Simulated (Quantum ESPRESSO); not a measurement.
# ZnSe: band edges, effective masses and transport

Aim: where do the bands of ZnSe have their extrema, how heavy are electrons and holes, and what Seebeck coefficient follows?

Calculated with Quantum ESPRESSO 7.5; DFT PBEsol, scalar-relativistic, plane waves, GBRV ultrasoft pseudopotentials.

**1. Set-up**

It takes space group F-43m (No. 216, cubic). Conventional cell: a = 5.668 Å, b = 5.668 Å, c = 5.668 Å, α = 90.00°, β = 90.00°, γ = 90.00°. Se has 4 Zn at 2.45 Å nearest. Nearest to Zn lie 4 Se at 2.45 Å. Farther neighbours and most contacts between anions are not listed.

Coordinates:

```cif
data_structure
_symmetry_space_group_name_H-M 'F-43m'
_symmetry_Int_Tables_number 216
_cell_length_a 5.6680
_cell_length_b 5.6680
_cell_length_c 5.6680
_cell_angle_alpha 90.000
_cell_angle_beta 90.000
_cell_angle_gamma 90.000
_cell_volume 182.09
loop_
_atom_site_label
_atom_site_type_symbol
_atom_site_symmetry_multiplicity
_atom_site_Wyckoff_symbol
_atom_site_fract_x
_atom_site_fract_y
_atom_site_fract_z
_atom_site_occupancy
Se1 Se 4 a 0.00000 0.00000 0.00000 1
Zn1 Zn 4 d 0.25000 0.25000 0.75000 1
```

**2. A first look on a coarse mesh**

A cheap first run: it tells metal from semiconductor and sets the mesh and the occupations of what follows.

probe.in reads:

```
&CONTROL
  calculation = 'scf'
  prefix      = 'x'
  outdir      = './tmp'
  pseudo_dir  = './pseudo'
  tprnfor     = .true.
  tstress     = .true.
  verbosity   = 'high'
/
&SYSTEM
  ibrav       = 0
  nat         = 2
  ntyp        = 2
  ecutwfc     = 45.0
  ecutrho     = 270.0
  occupations = 'smearing'
  smearing    = 'gaussian'
  degauss     = 0.01
/
&ELECTRONS
  conv_thr         = 1.0d-07
  mixing_beta      = 0.7
  electron_maxstep = 100
/
ATOMIC_SPECIES
 Se     78.9710  Se.upf
 Zn     65.3800  Zn.upf
CELL_PARAMETERS angstrom
     0.000000000    2.834000000    2.834000000
     2.834000000    0.000000000    2.834000000
     2.834000000    2.834000000    0.000000000
ATOMIC_POSITIONS crystal
 Se     0.000000000   0.000000000   0.000000000
 Zn     0.250000000   0.250000000   0.250000000
K_POINTS automatic
 6 6 6 0 0 0
```

The run is started by

```bash
> OMP_NUM_THREADS=1 mpirun -n 4 pw.x -nk 4 -in probe.in > probe.out
```

What it wrote:

```text
Program PWSCF v.7.5

     This program is part of the open-source Quantum ESPRESSO suite
     for quantum simulation of materials; please cite
         "P. Giannozzi et al., J. Phys.:Condens. Matter 21 395502 (2009);
         "P. Giannozzi et al., J. Phys.:Condens. Matter 29 465901 (2017);
         "P. Giannozzi et al., J. Chem. Phys. 152 154105 (2020);
     in publications or presentations arising from this work. More details at

     Message from routine setup:
     using ibrav=0 with symmetry is DISCOURAGED, use correct ibrav instead

     G-vector sticks info
     --------------------
     sticks:   dense  smooth     PW     G-vecs:    dense   smooth      PW
     Sum        1069     721    211                23049    12507    2109

     Using Slab Decomposition

     bravais-lattice index     =            0
     lattice parameter (alat)  =       7.5738  a.u.
     unit-cell volume          =     307.2035 (a.u.)^3
     number of atoms/cell      =            2
     number of atomic types    =            2
     number of electrons       =        26.00
     number of Kohn-Sham states=           17
     kinetic-energy cutoff     =      45.0000  Ry
     charge density cutoff     =     270.0000  Ry
     scf convergence threshold =      1.0E-07
     mixing beta               =       0.7000
     number of iterations used =            8  plain     mixing
     Exchange-correlation= SLA  PW   PSX  PSC
                           (   1   4  10   8   0   0   0)

     celldm(1)=   7.573798  celldm(2)=   0.000000  celldm(3)=   0.000000
     celldm(4)=   0.000000  celldm(5)=   0.000000  celldm(6)=   0.000000

     crystal axes: (cart. coord. in units of alat)
               a(1) = (   0.000000   0.707107   0.707107 )
               a(2) = (   0.707107   0.000000   0.707107 )
               a(3) = (   0.707107   0.707107   0.000000 )

     reciprocal axes: (cart. coord. in units 2 pi/alat)
               b(1) = ( -0.707107  0.707107  0.707107 )
               b(2) = (  0.707107 -0.707107  0.707107 )
               b(3) = (  0.707107  0.707107 -0.707107 )

     PseudoPot. # 1 for Se read from file:
     ./pseudo/Se.upf
     Pseudo is Ultrasoft + core correction, Zval =  6.0
     Using radial grid of  877 points,  6 beta functions with:
                l(1) =   0
                l(2) =   0
                l(3) =   1
                l(4) =   1
                l(5) =   2
                l(6) =   2
     Q(r) pseudized with  8 coefficients,  rinner =    1.300   1.300   1.300
                                                       1.300   1.300

     PseudoPot. # 2 for Zn read from file:
     ./pseudo/Zn.upf
     Pseudo is Ultrasoft, Zval = 20.0
     Using radial grid of  943 points,  6 beta functions with:
                l(1) =   0
                l(2) =   0
                l(3) =   1
                l(4) =   1
                l(5) =   2
                l(6) =   2
     Q(r) pseudized with  8 coefficients,  rinner =    1.100   1.100   1.100
                                                       1.100   1.100

     atomic species   valence    mass     pseudopotential
     Se                6.00    78.97100     Se( 1.00)
     Zn               20.00    65.38000     Zn( 1.00)

     24 Sym. Ops. (no inversion) found

                                    s                        frac. trans.

      isym =  1     identity

 cryst.   s( 1) = (     1          0          0      )
                  (     0          1          0      )
                  (     0          0          1      )

 cart.    s( 1) = (  1.0000000 -0.0000000  0.0000000 )
                  ( -0.0000000  1.0000000  0.0000000 )
                  ( -0.0000000  0.0000000  1.0000000 )

      isym =  2     180 deg rotation - cart. axis [0,0,1]

 cryst.   s( 2) = (     0          1         -1      )
                  (     1          0         -1      )
                  (     0          0         -1      )

 cart.    s( 2) = ( -1.0000000  0.0000000  0.0000000 )
                  (  0.0000000 -1.0000000  0.0000000 )
                  (  0.0000000 -0.0000000  1.0000000 )

      isym =  3     180 deg rotation - cart. axis [0,1,0]

 cryst.   s( 3) = (     0         -1          1      )
                  (     0         -1          0      )
                  (     1         -1          0      )

 cart.    s( 3) = ( -1.0000000 -0.0000000 -0.0000000 )
                  (  0.0000000  1.0000000 -0.0000000 )
                  (  0.0000000  0.0000000 -1.0000000 )

      isym =  4     180 deg rotation - cart. axis [1,0,0]

 cryst.   s( 4) = (    -1          0          0      )
                  (    -1          0          1      )
                  (    -1          1          0      )

 cart.    s( 4) = (  1.0000000  0.0000000 -0.0000000 )
                  ( -0.0000000 -1.0000000 -0.0000000 )
                  ( -0.0000000 -0.0000000 -1.0000000 )

      isym =  5     120 deg rotation - cart. axis [-1,-1,-1]

 cryst.   s( 5) = (     0          0          1      )
[...]
cart.    s( 5) = (  0.0000000  1.0000000 -0.0000000 )
[...]
isym =  6     120 deg rotation - cart. axis [-1,1,1]

 cryst.   s( 6) = (     1         -1          0      )
[...]
cart.    s( 6) = ( -0.0000000 -1.0000000 -0.0000000 )
[...]
isym =  7     120 deg rotation - cart. axis [1,1,-1]

 cryst.   s( 7) = (    -1          1          0      )
[...]
cart.    s( 7) = ( -0.0000000  1.0000000  0.0000000 )
[...]
isym =  8     120 deg rotation - cart. axis [1,-1,1]

 cryst.   s( 8) = (     0          0         -1      )
[...]
cart.    s( 8) = (  0.0000000 -1.0000000  0.0000000 )
[...]
isym =  9     120 deg rotation - cart. axis [1,1,1]

 cryst.   s( 9) = (     0          1          0      )
[...]
cart.    s( 9) = ( -0.0000000  0.0000000  1.0000000 )
[...]
isym = 10     120 deg rotation - cart. axis [-1,1,-1]

 cryst.   s(10) = (    -1          0          1      )
[...]
cart.    s(10) = (  0.0000000 -0.0000000  1.0000000 )
[...]
isym = 11     120 deg rotation - cart. axis [1,-1,-1]

 cryst.   s(11) = (     1          0         -1      )
[...]
cart.    s(11) = (  0.0000000  0.0000000 -1.0000000 )
[...]
isym = 12     120 deg rotation - cart. axis [-1,-1,1]

 cryst.   s(12) = (     0         -1          0      )
[...]
cart.    s(12) = ( -0.0000000 -0.0000000 -1.0000000 )
[...]
1.0000   1.0000   1.0000   1.0000   1.0000   0.0000   0.0000   0.0000
     0.0000

          k = 0.2357 0.2357-0.2357 (  1561 PWs)   bands (ev):

  -118.6865 -73.0148 -73.0146 -73.0146  -6.4923  -0.2645  -0.2645  -0.1714
     0.0421   0.0421   2.1253   5.5389   5.5389   8.8047  12.6351  12.6351
    13.6667

     occupation numbers
     1.0000   1.0000   1.0000   1.0000   1.0000   1.0000   1.0000   1.0000
     1.0000   1.0000   1.0000   1.0000   1.0000   0.0000   0.0000   0.0000
     0.0000

          k =-0.3536-0.3536 0.3536 (  1568 PWs)   bands (ev):

  -118.6865 -73.0147 -73.0146 -73.0146  -6.2658  -0.2483  -0.2483   0.0540
     0.0540   0.1922   0.9444   5.3497   5.3497   8.6664  12.5365  12.5365
    14.6200

     occupation numbers
     1.0000   1.0000   1.0000   1.0000   1.0000   1.0000   1.0000   1.0000
     1.0000   1.0000   1.0000   1.0000   1.0000   0.0000   0.0000   0.0000
     0.0000

          k = 0.2357 0.0000-0.0000 (  1551 PWs)   bands (ev):

[...]
13.0866

     occupation numbers
[...]
0.0000

          k = 0.3536 0.1179-0.1179 (  1560 PWs)   bands (ev):

[...]
13.7387

     occupation numbers
[...]
0.0000

          k =-0.2357-0.4714 0.4714 (  1567 PWs)   bands (ev):

[...]
14.1162

     occupation numbers
[...]
0.0000

          k =-0.1179-0.3536 0.3536 (  1569 PWs)   bands (ev):

[...]
13.8096

     occupation numbers
[...]
0.0000

          k = 0.0000-0.2357 0.2357 (  1558 PWs)   bands (ev):

[...]
occupation numbers
[...]
k = 0.4714 0.0000-0.0000 (  1580 PWs)   bands (ev):

[...]
occupation numbers
[...]
k =-0.1179-0.5893 0.5893 (  1582 PWs)   bands (ev):

[...]
occupation numbers
[...]
k =-0.0000-0.4714 0.4714 (  1568 PWs)   bands (ev):

[...]
occupation numbers
[...]
k =-0.7071 0.0000 0.0000 (  1588 PWs)   bands (ev):

[...]
17.3984

     occupation numbers
[...]
0.0000

          k =-0.2357-0.4714 0.7071 (  1564 PWs)   bands (ev):

[...]
15.2684

     occupation numbers
[...]
0.0000

          k =-0.1179-0.3536 0.5893 (  1566 PWs)   bands (ev):

  -118.6865 -73.0147 -73.0147 -73.0146  -6.0625  -0.2245  -0.1686  -0.0018
     0.0290   0.2778   1.4415   3.3509   4.3220  10.9416  11.6663  13.2690
    15.0927

     occupation numbers
     1.0000   1.0000   1.0000   1.0000   1.0000   1.0000   1.0000   1.0000
     1.0000   1.0000   1.0000   1.0000   1.0000   0.0000   0.0000   0.0000
     0.0000

          k =-0.7071 0.2357 0.0000 (  1578 PWs)   bands (ev):

  -118.6865 -73.0148 -73.0148 -73.0146  -5.9908  -0.2412  -0.1197  -0.0468
     0.0499   0.3054   1.4827   3.5673   3.6345  10.5688  10.9701  14.3945
    14.7211

     occupation numbers
     1.0000   1.0000   1.0000   1.0000   1.0000   1.0000   1.0000   1.0000
     1.0000   1.0000   1.0000   1.0000   1.0000   0.0000   0.0000   0.0000
     0.0000

     the Fermi energy is     6.8303 ev

!    total energy              =    -504.64260632 Ry
     estimated scf accuracy    <       0.00000003 Ry
     smearing contrib. (-TS)   =      -0.00000000 Ry
     internal energy E=F+TS    =    -504.64260632 Ry

     The total energy is F=E-TS. E is the sum of the following terms:
     one-electron contribution =    -469.91825940 Ry
     hartree contribution      =     241.04608399 Ry
     xc contribution           =     -71.17038320 Ry
     ewald contribution        =    -204.60004771 Ry

     convergence has been achieved in   6 iterations

     Forces acting on atoms (cartesian axes, Ry/au):

     atom    1 type  1   force =     0.00000000    0.00000000    0.00000000
     atom    2 type  2   force =    -0.00000000    0.00000000   -0.00000000
     The non-local contrib.  to forces
     atom    1 type  1   force =    -0.00000000    0.00000000   -0.00000000
     atom    2 type  2   force =    -0.00000000   -0.00000000    0.00000000
     The ionic contribution  to forces
     atom    1 type  1   force =    -0.00000000    0.00000000   -0.00000000
     atom    2 type  2   force =     0.00000000   -0.00000000    0.00000000
     The local contribution  to forces
     atom    1 type  1   force =    -0.00000000   -0.00000000   -0.00000000
     atom    2 type  2   force =    -0.00000000   -0.00000000   -0.00000000
     The core correction contribution to forces
     atom    1 type  1   force =     0.00000000    0.00000000    0.00000000
     atom    2 type  2   force =     0.00000000    0.00000000    0.00000000
     The Hubbard contrib.    to forces
     atom    1 type  1   force =     0.00000000    0.00000000    0.00000000
     atom    2 type  2   force =     0.00000000    0.00000000    0.00000000
     The SCF correction term to forces
     atom    1 type  1   force =    -0.00000000    0.00000000    0.00000000
     atom    2 type  2   force =     0.00000000   -0.00000000    0.00000000

     Total force =     0.000000     Total SCF correction =     0.000000

     Computing stress (Cartesian axis) and pressure

          total   stress  (Ry/bohr**3)                   (kbar)     P=      -11.02
  -0.00007489  -0.00000000  -0.00000000          -11.02       -0.00       -0.00
  -0.00000000  -0.00007489  -0.00000000           -0.00      -11.02       -0.00
  -0.00000000  -0.00000000  -0.00007489           -0.00       -0.00      -11.02

     kinetic stress (kbar)  14888.95      0.00     -0.00
                                0.00  14888.95      0.00
                               -0.00      0.00  14888.95

     local   stress (kbar) -14638.91     -0.00      0.00
                               -0.00 -14638.91     -0.00
                                0.00     -0.00 -14638.91

     nonloc. stress (kbar)   1324.33     -0.00     -0.00
                               -0.00   1324.33     -0.00
                               -0.00     -0.00   1324.33

     hartree stress (kbar)  38475.15     -0.00      0.00
                               -0.00  38475.15      0.00
                                0.00      0.00  38475.15

     exc-cor stress (kbar)   4590.47      0.00     -0.00
                                0.00   4590.47      0.00
                               -0.00      0.00   4590.47

     corecor stress (kbar) -11993.27     -0.00     -0.00
                               -0.00 -11993.27     -0.00
                               -0.00     -0.00 -11993.27

     ewald   stress (kbar) -32657.73      0.00     -0.00
                                0.00 -32657.73      0.00
                               -0.00      0.00 -32657.73

     hubbard stress (kbar)      0.00      0.00      0.00
                                0.00      0.00      0.00
                                0.00      0.00      0.00

     DFT-D   stress (kbar)      0.00      0.00      0.00
[...]
XDM     stress (kbar)      0.00      0.00      0.00
[...]
dft-nl  stress (kbar)      0.00      0.00      0.00
                                0.00      0.00      0.00
                                0.00      0.00      0.00

     TS-vdW  stress (kbar)      0.00      0.00      0.00
                                0.00      0.00      0.00
                                0.00      0.00      0.00

     MDB     stress (kbar)      0.00      0.00      0.00
                                0.00      0.00      0.00
                                0.00      0.00      0.00

     3D-RISM stress (kbar)      0.00      0.00      0.00
                                0.00      0.00      0.00
                                0.00      0.00      0.00

     Writing all to output data dir ./tmp/x.save/ :
     XML data file, charge density, pseudopotentials, collected wavefunctions

   JOB DONE.
```

Wall time 2.5 s (4 MPI ranks of AMD EPYC 9R45, shared host); peak memory 0.08 GiB; 9.2 s of CPU time.

Numbers from this step:

| Quantity | Value |
| --- | --- |
| free energy | -6866.0124 eV |
| energy per atom | -3433.0062 eV |
| volume per atom | 22.76 Å³ |
| pressure | -1.102 GPa |
| gap on the ground-state mesh | 1.159 eV |

The cell starts stretched (-1.1 GPa), and the mesh shows a gap of 1.16 eV.

(Continued in part 2 of 5.)

[Launcher and loader lines and one remark on files are left out of these logs.]

[Logs are printed without paths, hosts, clocks, repeated set-up lines and the standing remarks that a program may print on its own settings, such as how far it seeks lower states.]

[Hosts, paths, dates, database ids (printed as entryN), source tags and the programs' standing remarks are cut or masked in the printed files.]
